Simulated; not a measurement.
# Li6PdPt2 (Pd on 33 % of the Pt sites, one arrangement): spectral function in the small cell's zone, part 2 of 3

How much of the parent's band structure survives the second element in Li6PdPt2 (Pd on 33 % of the Pt sites, one arrangement)?

DFT, PBEsol, plane-wave PAW, default files, scalar-relativistic (the session's first sound run).

So far: The structure; Relaxing the atoms.

The structure was built from a prototype and need not be the compound's stable phase.

## (3) Effective bands

The supercell folds the bands of 6 small cells together. Projecting each state on the small cell's wave vectors undoes that and gives the initial-state part of what angle-resolved photoemission maps, without matrix elements.

Input file input.yaml:

```yaml
crystal:
  lattice:
    - [2.09975, -3.6368736832, -5.36925]
    - [-2.09975, -3.6368736832, 5.36925]
    - [-4.1995, 0.0, -5.36925]
  atoms:
    - { symbol: Pt, position: [0.8330695338, 0.1669304662, 0.8330695338] }
    - { symbol: Pt, position: [0.6669304662, 0.3330695338, 0.6669304662] }
    - { symbol: Pd, position: [0.5, 0.5, 0.5] }
    - { symbol: Pt, position: [0.3330695338, 0.6669304662, 0.3330695338] }
    - { symbol: Pt, position: [0.1669304662, 0.8330695338, 0.1669304662] }
    - { symbol: Pd, position: [0.0, 0.0, 0.0] }
    - { symbol: Li, position: [0.75, 0.9173721175, 0.4173721175] }
    - { symbol: Li, position: [0.5826278825, 0.0826278825, 0.25] }
    - { symbol: Li, position: [0.4173721175, 0.25, 0.0826278825] }
    - { symbol: Li, position: [0.25, 0.4173721175, 0.9173721175] }
    - { symbol: Li, position: [0.0826278825, 0.5826278825, 0.75] }
    - { symbol: Li, position: [0.9173721175, 0.75, 0.5826278825] }
    - { symbol: Li, position: [0.4173721175, 0.9173721175, 0.75] }
    - { symbol: Li, position: [0.25, 0.0826278825, 0.5826278825] }
    - { symbol: Li, position: [0.0826278825, 0.25, 0.4173721175] }
    - { symbol: Li, position: [0.9173721175, 0.4173721175, 0.25] }
    - { symbol: Li, position: [0.75, 0.5826278825, 0.0826278825] }
    - { symbol: Li, position: [0.5826278825, 0.75, 0.9173721175] }
kpoints:
  mp_grid: { grid: [6, 6, 6] }
scf:
  occupations: { method: fermi_dirac, width: 0.05 }
  n_extra_bands: 20
hamiltonian:
  xc: pbesol
  pseudopotentials: { kind: paw }
output:
  forces: true
  stress: true
  efg: { contact_densities: true }
  dos:
    projected:
      site_lists:
        Pt1: [0, 1, 3, 4]
        Pd3: [2, 5]
        Li7: [6, 7, 8, 9, 10, 11, 12, 13, 14, 15, 16, 17]
    de: 0.05
    e_range: [-30, 12]
    method: { smearing: { sigma: 0.1, scheme: gaussian } }
  eigenstates:
    kpoints:
      - [0.0, 0.0, 0.0]
      - [0.0, -0.0625, -0.0625]
      - [0.0, -0.125, -0.125]
      - [0.0, -0.1875, -0.1875]
      - [0.0, -0.25, -0.25]
      - [0.0, -0.3125, -0.3125]
      # [... 22 more points ...]
      - [0.1, -0.1, 0.1]
      - [-0.1666665, 0.416667, -0.4166665]
    e_range: [-9.0, 4.0]
    unfold: { supercell_matrix: [[0, -1, -2], [-1, -1, 2], [-1, 0, -2]] }
```

Command:

```
$ dft run input.yaml --threads 4 --pin off --max-ram 12288MiB --backend cpu --events-out ev --progress --plain --runs-dir out
```

Numbers of over 12 decimals in the logs are rounded to 6 here.

Log:

```text
[...]
Pd, Pt: output.efg is read without spin–orbit coupling, which moves field gradients at and beside such atoms by some per cent and up to a factor of two; PAW files take it under magnetization.noncollinear and magnetization.spin_orbit
[...]
Crystal: 18 atoms, lattice volume = 246.014 Å³
Basis set: ecut = 420 eV, 4811 PW (Γ), exchange–correlation on 96×96×96 points (8 copies of the dense FFT grid, shifted against one another)
Bands: 92, of which v1, the nominal top of the filled ones, is band 72 counted from 1 (71 counted from 0)
Symmetry: 24 space group operations
[...]
k-points: 32 of 216
[...]
SCF iter   1: F=—  HF=-65792.319252 eV  |F-HF|=—  |Δ(HF+E_count)|=         —  Δρ=5.64e-3  dr2=9.04e-2  ethr=1.77e-3  ⟨swp⟩=6.0  Hψ=11107  notcnv=0  defer=120
[...]
SCF iter   7: F=-65792.296911 eV  HF=-65792.296911 eV  |F-HF|=3.81e-9  |Δ(HF+E_count)|=   1.46e-8  Δρ=2.20e-6  dr2=1.50e-8  ethr=6.94e-11  ⟨swp⟩=11.7  Hψ=12906  notcnv=0
SCF 1 converged in 7 iterations: F = -65792.296911 eV  dr2 = 1.50e-8
[...]
NSCF: frozen V_eff on 30 k-points
SCF converged after 7 iterations
Free energy (F): -65792.296911 eV
[...]
Internal energy: -65792.259781 eV  (E = F + TS)
E sigma→0 (E₀):  -65792.278346 eV
Entropy (-TS):   -0.037130 eV (-2.063 meV/atom)
Fermi energy:    9.375977 eV
[...]
--- Forces (eV/Å), atoms counted from 1 ---
  atom   1  Pt    -0.00000000     0.00000000    -0.00055308
  atom   2  Pt     0.00000000    -0.00000000     0.00055308
  atom   3  Pd    -0.00000000    -0.00000000    -0.00000000
  atom   4  Pt    -0.00000000     0.00000000    -0.00055308
  atom   5  Pt     0.00000000    -0.00000000     0.00055308
  atom   6  Pd    -0.00000000     0.00000000    -0.00000000
  atom   7  Li    -0.00015308    -0.00008838    -0.00000000
  atom   8  Li    -0.00000000     0.00017677    -0.00000000
  atom   9  Li     0.00015308    -0.00008838    -0.00000000
  atom  10  Li    -0.00015308    -0.00008838    -0.00000000
  atom  11  Li    -0.00000000     0.00017677    -0.00000000
  atom  12  Li     0.00015308    -0.00008838    -0.00000000
  atom  13  Li    -0.00000000    -0.00017677     0.00000000
  atom  14  Li     0.00015308     0.00008838     0.00000000
  atom  15  Li    -0.00015308     0.00008838     0.00000000
  atom  16  Li    -0.00000000    -0.00017677     0.00000000
  atom  17  Li     0.00015308     0.00008838     0.00000000
  atom  18  Li    -0.00015308     0.00008838     0.00000000
  max |Σ_I F_I| component: 2.19e-17 eV/Å
--- Stress (GPa, compression-positive) ---
       -1.471342      -0.000000       0.000000
       -0.000000      -1.471342       0.000000
        0.000000       0.000000      -3.326347
  P = ⅓ Tr σ = -2.0897 GPa (-20.897 kbar)
--- PAW observables at the nuclei: V_zz in 10²¹ V/m², potentials from the cell's mean, atoms counted from 1 ---
  atom   1  Pt V_zz =   -20.783244   η = 0.0000   by run symmetry: allowed
            electrostatic potential = -16111.962075 V   contact ρ = 12069524.700395 e/Å³
  atom   2  Pt V_zz =   -20.783244   η = 0.0000   by run symmetry: allowed
            electrostatic potential = -16111.962075 V   contact ρ = 12069524.700395 e/Å³
  atom   3  Pd V_zz =    -8.449335   η = 0.0000   by run symmetry: allowed
            electrostatic potential = -7245.008170 V   contact ρ = 864372.812832 e/Å³
  atom   4  Pt V_zz =   -20.783244   η = 0.0000   by run symmetry: allowed
            electrostatic potential = -16111.962075 V   contact ρ = 12069524.700395 e/Å³
  atom   5  Pt V_zz =   -20.783244   η = 0.0000   by run symmetry: allowed
            electrostatic potential = -16111.962075 V   contact ρ = 12069524.700395 e/Å³
  atom   6  Pd V_zz =    -8.449335   η = 0.0000   by run symmetry: allowed
            electrostatic potential = -7245.008170 V   contact ρ = 864372.812832 e/Å³
  atom   7  Li V_zz =    +0.043487   η = 0.1982   by run symmetry: allowed
            electrostatic potential = -171.804391 V   contact ρ = 93.281328 e/Å³
  atom   8  Li V_zz =    +0.043487   η = 0.1982   by run symmetry: allowed
            electrostatic potential = -171.804391 V   contact ρ = 93.281328 e/Å³
  atom   9  Li V_zz =    +0.043487   η = 0.1982   by run symmetry: allowed
            electrostatic potential = -171.804391 V   contact ρ = 93.281328 e/Å³
  atom  10  Li V_zz =    +0.043487   η = 0.1982   by run symmetry: allowed
            electrostatic potential = -171.804391 V   contact ρ = 93.281328 e/Å³
  atom  11  Li V_zz =    +0.043487   η = 0.1982   by run symmetry: allowed
            electrostatic potential = -171.804391 V   contact ρ = 93.281328 e/Å³
  atom  12  Li V_zz =    +0.043487   η = 0.1982   by run symmetry: allowed
            electrostatic potential = -171.804391 V   contact ρ = 93.281328 e/Å³
  atom  13  Li V_zz =    +0.043487   η = 0.1982   by run symmetry: allowed
            electrostatic potential = -171.804391 V   contact ρ = 93.281328 e/Å³
  atom  14  Li V_zz =    +0.043487   η = 0.1982   by run symmetry: allowed
            electrostatic potential = -171.804391 V   contact ρ = 93.281328 e/Å³
  atom  15  Li V_zz =    +0.043487   η = 0.1982   by run symmetry: allowed
            electrostatic potential = -171.804391 V   contact ρ = 93.281328 e/Å³
  atom  16  Li V_zz =    +0.043487   η = 0.1982   by run symmetry: allowed
            electrostatic potential = -171.804391 V   contact ρ = 93.281328 e/Å³
  atom  17  Li V_zz =    +0.043487   η = 0.1982   by run symmetry: allowed
            electrostatic potential = -171.804391 V   contact ρ = 93.281328 e/Å³
  atom  18  Li V_zz =    +0.043487   η = 0.1982   by run symmetry: allowed
            electrostatic potential = -171.804391 V   contact ρ = 93.281328 e/Å³
--- Band table (eV; the first three rows and the last of 32) ---
  k-point 0: bands = [... 68 lower, 8.2470, 8.5867, 8.5867, 9.8100, 9.8100, 9.9692, 10.1164, 10.1164, ... 16 higher]
  k-point 1: bands = [... 68 lower, 8.5381, 8.5480, 8.5927, 9.4198, 9.6117, 9.8976, 10.2530, 10.3647, ... 16 higher]
  k-point 2: bands = [... 68 lower, 8.4018, 8.4283, 8.9701, 9.3953, 9.5156, 9.6572, 9.6979, 10.7888, ... 16 higher]
  k-point 31: bands = [... 68 lower, 8.1392, 8.1392, 9.3350, 9.3350, 9.3350, 9.3350, 9.6836, 9.6836, ... 16 higher]
```

It took 21 s on 4 threads of Arm Neoverse V2, shared host; peak memory 1.2 GiB; 79 s of CPU time.

The column dr2 measures how far the density is from self-consistency, as an energy; F and HF (Harris–Foulkes) agree once it is small.

Numbers from this step:

* pressure: -2.090 GPa
* zero of energy: Fermi level
* share of occupied states in no projected shell: 0.0288 of the occupied states in the window
* DOS at the Fermi level: 4.519 states/eV/cell

A(k,E), total over k along the path and E. Zero: Fermi level.

Ten even steps from '_' (0.01 eV⁻¹) to '@' (3.41 eV⁻¹), each cell a mean:
```
::--______________________==..________....______________..__
__--..__________________::..____________::______________....
____::..________________--..______________::--::..________==
____::::______________::..____________________..::..____::::
____..::::..________......____________________..::++====++--
______....----..__..::::________________..----::....----..__
______::......--::--::..________________::__________________
====----++----==##++++==--==--..______....__________________
========++**++####%%**========++..__..::__________..--------
______....==++::........______..++::..::..::::::--++====--::
____....--****==::----::..____..--####********++++--::::==**
----==++==::::==%%++--====----==**@@@@==::..::::--------::..
++====--::::::--::========++++====--::++######**==--::::::::
--------::::::..____..----------::__..--========++++++++****
......__________________........__..::..____________........
__________............__________....________________________
__....::--::::::::::::::....__..::..________________________
----::..______________..::----::____________________________
____________________________________________________________
____________________________________________________________
____________________________________________________________
____________________________________________________________
```
Columns: k along the path (Å⁻¹) from 0 to 4.89 (not evenly spaced); rows upwards: E (eV) from -8.7 to 3.7.

Peaks of A(k,E) at the labelled points: for each region the eleven nearest the zero at most, each over 6 % of that point's highest, and the highest may be left out; weight and spread sum the levels within three half widths or 0.3 eV, so near peaks share levels. Peaks of the spectral function:

| point | weight on | E (eV) | A (1/eV) | weight near the peak | rms spread of levels (eV) |
| --- | --- | --- | --- | --- | --- |
| Γ | total | -6.16 | 1.602 | 0.985 | 0 |
| Γ | total | -4.08 | 1.728 | 0.985 | 0.015 |
| Γ | total | -3.14 | 3.229 | 1.992 | 0.033 |
| Γ | total | -0.78 | 3.133 | 1.96 | 0.032 |
| M | total | -5.48 | 1.584 | 0.968 | 0 |
| M | total | -3.66 | 1.608 | 1.025 | 0.106 |
| M | total | -2.14 | 3.232 | 2.857 | 0.167 |
| M | total | -0.86 | 3.138 | 1.949 | 0.047 |
| M | total | 0.66 | 1.67 | 0.998 | 0 |
| K | total | -5.36 | 1.552 | 0.949 | 0 |
| K | total | -2.84 | 4.55 | 2.964 | 0.076 |
| K | total | -0.82 | 4.269 | 3.974 | 0.158 |
| K | total | -0.62 | 4.281 | 3.93 | 0.146 |
| A | total | -3.52 | 4.16 | 2.91 | 0.176 |
| A | total | -2.1 | 3.344 | 2.058 | 0.022 |
| A | total | 0.6 | 1.655 | 1.021 | 0.024 |
| A | total | 2.46 | 1.57 | 0.969 | 0 |
| L | total | -3.8 | 2.791 | 1.983 | 0.093 |
| L | total | -2.68 | 1.745 | 1.009 | 0.057 |
| L | total | -1.68 | 1.86 | 1.995 | 0.299 |
| L | total | -1.1 | 1.779 | 1.932 | 0.291 |
| L | total | 0.62 | 1.826 | 1.993 | 0.27 |
| L | total | 1.16 | 1.817 | 2.016 | 0.276 |
| H | total | -3.84 | 3.196 | 1.985 | 0.034 |
| H | total | -2.16 | 3.27 | 2.024 | 0.052 |
| H | total | -1.12 | 1.683 | 0.979 | 0.077 |
| H | total | 1.26 | 1.728 | 0.998 | 0 |
| H | total | 2.3 | 3.224 | 1.981 | 0 |

The DOS has structure finer than the step of the table below, so its rows give means over 0.5 eV, whole bins alone (the curve runs from -7.88 to 6.22 eV). Peaks (eV: height): total -3.67: 25.7, -2.98: 30.1, -2.17: 30.4, 1.02: 8.12; Pt 5d -3.67: 16.3, -2.98: 16.9, -2.17: 16.5; Pd 4d -3.67: 5.74, -2.88: 9.04, -2.17: 11.6; Li 2s -3.58: 2.35, -2.88: 3.06, 1.02: 3.31, 1.73: 1.82; Pt 6s -5.38: 2.69, -3.88: 1.47, -2.77: 0.917, -1.88: 1.13.

* holds the states left over by the projection beside any projected weight of its own, shared among the starred shells. The DOS by E, zero at the Fermi level; means over each step; 7 of 9 lines; values in states/eV/cell:

| E (eV) | total | Pt 5d | Pd 4d | Li 2s | Pt 6s | Li 2p* | Pt 6p* |
| --- | --- | --- | --- | --- | --- | --- | --- |
| -7.0 | 0 | 0 | 0 | 0 | 0 | 0 | 0 |
| -6.5 | 0.00994 | 6.3e-4 | 3.0e-4 | 0.00587 | 0.00289 | 5.3e-5 | 2.2e-5 |
| -6.0 | 1.13 | 0.0981 | 0.0467 | 0.586 | 0.373 | 0.00681 | 0.00368 |
| -5.5 | 4.50 | 0.740 | 0.353 | 1.35 | 1.96 | 0.0350 | 0.0188 |
| -5.0 | 2.27 | 0.401 | 0.133 | 0.542 | 1.15 | 0.0172 | 0.0103 |
| -4.5 | 1.97 | 0.287 | 0.121 | 0.928 | 0.534 | 0.0411 | 0.0221 |
| -4.0 | 9.19 | 4.36 | 1.66 | 1.76 | 1.24 | 0.0864 | 0.0415 |
| -3.5 | 21.1 | 13.1 | 4.62 | 2.06 | 0.945 | 0.182 | 0.0752 |
| -3.0 | 25.2 | 13.8 | 7.66 | 2.42 | 0.719 | 0.389 | 0.150 |
| -2.5 | 23.3 | 12.9 | 7.80 | 1.21 | 0.739 | 0.439 | 0.163 |
| -2.0 | 26.2 | 14.4 | 9.24 | 0.855 | 0.985 | 0.451 | 0.162 |
| -1.5 | 13.1 | 7.52 | 3.22 | 1.02 | 0.707 | 0.413 | 0.150 |
| -1.0 | 10.2 | 5.80 | 2.68 | 0.841 | 0.388 | 0.293 | 0.107 |
| -0.5 | 3.88 | 1.40 | 0.618 | 1.21 | 0.286 | 0.231 | 0.0874 |
| 0.0 | 4.43 | 0.844 | 0.359 | 2.15 | 0.389 | 0.441 | 0.160 |
| 0.5 | 5.52 | 0.629 | 0.269 | 2.75 | 0.367 | 0.993 | 0.342 |
| 1.0 | 7.20 | 0.541 | 0.187 | 2.86 | 0.363 | 2.16 | 0.726 |
| 1.5 | 5.38 | 0.415 | 0.156 | 1.61 | 0.253 | 1.96 | 0.655 |
| 2.0 | 4.91 | 0.381 | 0.133 | 1.14 | 0.189 | 2.04 | 0.681 |
| 2.5 | 4.36 | 0.358 | 0.128 | 0.999 | 0.205 | 1.78 | 0.593 |
| 3.0 | 3.72 | 0.223 | 0.0643 | 0.778 | 0.116 | 1.69 | 0.563 |
| 3.5 | 3.34 | 0.146 | 0.0438 | 0.648 | 0.0635 | 1.62 | 0.541 |
| 4.0 | 3.24 | 0.138 | 0.0432 | 0.440 | 0.0973 | 1.68 | 0.560 |
| 4.5 | 2.55 | 0.109 | 0.0336 | 0.384 | 0.125 | 1.26 | 0.421 |
| 5.0 | 2.52 | 0.0968 | 0.0313 | 0.335 | 0.161 | 1.26 | 0.421 |
| 5.5 | 2.35 | 0.0855 | 0.0365 | 0.454 | 0.317 | 0.971 | 0.324 |

Sums over each group's atoms; a table of it gives point samples, which can step over narrow peaks. Table of DOS of the group by E, zero at the Fermi level; values in states/eV:

| E (eV) | Pt1: Pt 5d | Pd3: Pd 4d | Li7: Li 2s | Pt1: Pt 6s | Pd3: Pd 5s |
| --- | --- | --- | --- | --- | --- |
| -7.0 | 0 | 0 | 0 | 0 | 0 |
| -6.5 | 2.1e-5 | 0 | 2.1e-4 | 1.0e-4 | 5.9e-6 |
| -6.0 | 0.0853 | 0.0408 | 0.599 | 0.347 | 0.0155 |
| -5.5 | 0.826 | 0.401 | 1.41 | 2.11 | 0.0309 |
| -5.0 | 0.351 | 0.100 | 0.499 | 1.05 | 0.00345 |
| -4.5 | 0.297 | 0.123 | 1.05 | 0.536 | 0.0271 |
| -4.0 | 3.08 | 1.20 | 1.86 | 1.36 | 0.0216 |
| -3.5 | 13.7 | 4.51 | 2.12 | 0.954 | 0.0113 |
| -3.0 | 15.6 | 8.41 | 2.60 | 0.660 | 0.00804 |
| -2.5 | 12.5 | 7.35 | 1.12 | 0.692 | 0.00663 |
| -2.0 | 14.7 | 9.76 | 0.870 | 1.00 | 0.00792 |
| -1.5 | 7.29 | 3.02 | 1.04 | 0.683 | 0.00814 |
| -1.0 | 5.71 | 2.66 | 0.873 | 0.334 | 0.00294 |
| -0.5 | 1.21 | 0.525 | 1.31 | 0.293 | 9.1e-4 |
| 0.0 | 0.908 | 0.385 | 2.29 | 0.375 | 8.5e-4 |
| 0.5 | 0.628 | 0.273 | 2.80 | 0.372 | 8.9e-4 |
| 1.0 | 0.614 | 0.206 | 3.18 | 0.437 | 0.00186 |
| 1.5 | 0.413 | 0.154 | 1.59 | 0.268 | 0.00128 |
| 2.0 | 0.348 | 0.121 | 1.03 | 0.158 | 9.4e-4 |
| 2.5 | 0.374 | 0.138 | 1.02 | 0.198 | 0.00140 |
| 3.0 | 0.223 | 0.0635 | 0.848 | 0.0889 | 5.9e-4 |
| 3.5 | 0.145 | 0.0419 | 0.685 | 0.0480 | 4.0e-4 |
| 4.0 | 0.154 | 0.0446 | 0.509 | 0.0897 | 2.5e-4 |
| 4.5 | 0.102 | 0.0313 | 0.372 | 0.119 | 8.3e-5 |
| 5.0 | 0.0821 | 0.0272 | 0.246 | 0.133 | 6.2e-5 |
| 5.5 | 0.0871 | 0.0387 | 0.448 | 0.345 | 9.0e-5 |
| 6.0 | 0.126 | 0.0550 | 0.931 | 0.553 | 5.1e-4 |

This run's widths, added to any smearing of the DOS itself: Gaussian 0.35 eV, Lorentzian 0.05 eV plus 0.05 an eV of depth. Intensity against binding energy, zero at the Fermi level; values in % of the maximum within 13 eV:

| binding energy (eV) | 21.2 eV | 60 eV | 150 eV | 1486.7 eV | 5414.7 eV |
| --- | --- | --- | --- | --- | --- |
| -1.25 | 0.530 | 0.518 | 0.518 | 0.525 | 0.553 |
| -1.00 | 0.626 | 0.611 | 0.611 | 0.620 | 0.652 |
| -0.75 | 0.758 | 0.738 | 0.740 | 0.748 | 0.788 |
| -0.50 | 0.968 | 0.939 | 0.950 | 0.951 | 1.00 |
| -0.25 | 1.72 | 1.61 | 1.74 | 1.62 | 1.74 |
| 0.00 | 4.84 | 4.36 | 5.08 | 4.34 | 4.80 |
| 0.25 | 8.22 | 7.49 | 8.53 | 7.52 | 8.30 |
| 0.50 | 12.7 | 12.0 | 12.6 | 12.1 | 13.1 |
| 0.75 | 26.2 | 25.5 | 25.1 | 25.9 | 27.5 |
| 1.00 | 37.8 | 36.8 | 35.9 | 37.5 | 39.8 |
| 1.25 | 42.1 | 40.9 | 39.9 | 41.9 | 44.9 |
| 1.50 | 50.7 | 49.4 | 48.2 | 50.5 | 53.8 |
| 1.75 | 71.0 | 70.0 | 69.0 | 70.9 | 73.6 |
| 2.00 | 93.7 | 93.5 | 93.2 | 93.8 | 94.6 |
| 2.25 | 98.6 | 98.5 | 98.4 | 98.5 | 98.7 |
| 2.50 | 87.6 | 86.9 | 86.5 | 87.3 | 88.6 |
| 2.75 | 86.4 | 85.2 | 84.7 | 85.7 | 88.1 |
| 3.00 | 86.1 | 84.6 | 83.8 | 85.3 | 88.3 |
| 3.25 | 73.7 | 71.8 | 70.2 | 73.1 | 77.5 |
| 3.50 | 70.7 | 68.1 | 65.4 | 70.1 | 76.7 |
| 3.75 | 58.7 | 56.4 | 54.5 | 58.2 | 64.3 |
| 4.00 | 30.9 | 29.5 | 29.6 | 30.5 | 34.1 |
| 4.25 | 13.1 | 12.3 | 13.3 | 12.8 | 14.6 |
| 4.50 | 6.92 | 6.40 | 7.36 | 6.71 | 7.84 |
| 4.75 | 4.80 | 4.43 | 5.24 | 4.78 | 5.84 |
| 5.00 | 4.79 | 4.38 | 5.59 | 4.93 | 6.39 |
| 5.25 | 5.66 | 5.12 | 6.94 | 5.85 | 7.78 |
| 5.50 | 5.29 | 4.75 | 6.61 | 5.39 | 7.15 |
| 5.75 | 3.57 | 3.16 | 4.50 | 3.52 | 4.65 |
| 6.00 | 2.11 | 1.85 | 2.63 | 2.02 | 2.62 |
| 6.25 | 1.26 | 1.13 | 1.49 | 1.21 | 1.51 |
| 6.50 | 0.840 | 0.775 | 0.938 | 0.821 | 0.978 |
| 6.75 | 0.641 | 0.602 | 0.688 | 0.633 | 0.733 |
| 7.00 | 0.525 | 0.497 | 0.552 | 0.520 | 0.593 |
| 7.25 | 0.445 | 0.424 | 0.462 | 0.442 | 0.499 |
| 7.50 | 0.386 | 0.368 | 0.396 | 0.383 | 0.429 |
| 7.75 | 0.339 | 0.324 | 0.346 | 0.336 | 0.375 |

Maxima picked by a test of local sharpness, so broad peaks and shoulders can be missing; peaks within 0.45 eV of a curve's cut are left out. Valence peaks, by row:

| photon energy (eV) | binding energy (eV) | height (% of the maximum within 13 eV) | main shell | its share (%) |
| --- | --- | --- | --- | --- |
| 21.2 | 5.35 | 5.783 | Pt 5d | 64.42 |
| 21.2 | 2.9 | 88.46 | Pt 5d | 69.58 |
| 21.2 | 2.15 | 100 | Pt 5d | 66.61 |
| 60 | 5.35 | 5.224 | Pt 5d | 65.06 |
| 60 | 2.9 | 87.03 | Pt 5d | 64.53 |
| 60 | 2.15 | 100 | Pt 5d | 60.77 |
| 150 | 5.35 | 7.165 | Pt 5d | 37.4 |
| 150 | 2.9 | 86.43 | Pt 5d | 51.22 |
| 150 | 2.15 | 100 | Pd 4d | 50.32 |
| 1487 | 5.3 | 5.957 | Pt 5d | 63.13 |
| 1487 | 2.9 | 87.66 | Pt 5d | 70.55 |
| 1487 | 2.15 | 100 | Pt 5d | 66.93 |
| 5415 | 5.3 | 7.936 | Pt 5d | 60.19 |
| 5415 | 3.5 | 77.1 | Pt 5d | 89.69 |
| 5415 | 2.9 | 90.4 | Pt 5d | 86.9 |
| 5415 | 2.15 | 100 | Pt 5d | 85.02 |

Shapes are the site's partial DOS without matrix elements, which overweights lines from ligand s bands. Table of intensity by emission energy less the core level's binding energy, zero at the Fermi level; read off at these points; values in % of the unpolarised maximum:

| emission energy less the core level's binding energy (eV) | Pt L-beta5 | Pd L-beta2 |
| --- | --- | --- |
| -7.50 | 27.6 | 8.15 |
| -7.00 | 32.5 | 10.2 |
| -6.50 | 38.4 | 13.1 |
| -6.00 | 45.5 | 17.1 |
| -5.50 | 54.0 | 22.9 |
| -5.00 | 63.6 | 31.3 |
| -4.50 | 73.9 | 43.5 |
| -4.00 | 83.9 | 59.9 |
| -3.50 | 92.5 | 78.0 |
| -3.00 | 98.2 | 93.0 |
| -2.58 | 100.0 | 99.5 |
| -2.50 | 100.0 | 99.9 |
| -2.00 | 97.6 | 95.4 |
| -1.50 | 91.6 | 81.3 |
| -1.00 | 82.9 | 63.4 |
| -0.50 | 72.7 | 46.6 |
| 0.00 | 62.5 | 33.2 |
| 0.50 | 52.9 | 23.6 |
| 1.00 | 44.5 | 17.2 |

[end of part 2 of 3]

[Logs are printed without paths, hosts, clocks, repeated set-up lines and the standing remarks that a program may print on its own settings, such as how far it seeks lower states.]

[Hosts, paths, dates, database ids (printed as entryN), source tags and the programs' standing remarks are cut or masked in the printed files.]

[Maps of the electrostatic potential energy from the program leave out the sawtooth potential of an applied field or a dipole correction, so their vacuum need not be flat; work functions include it.]
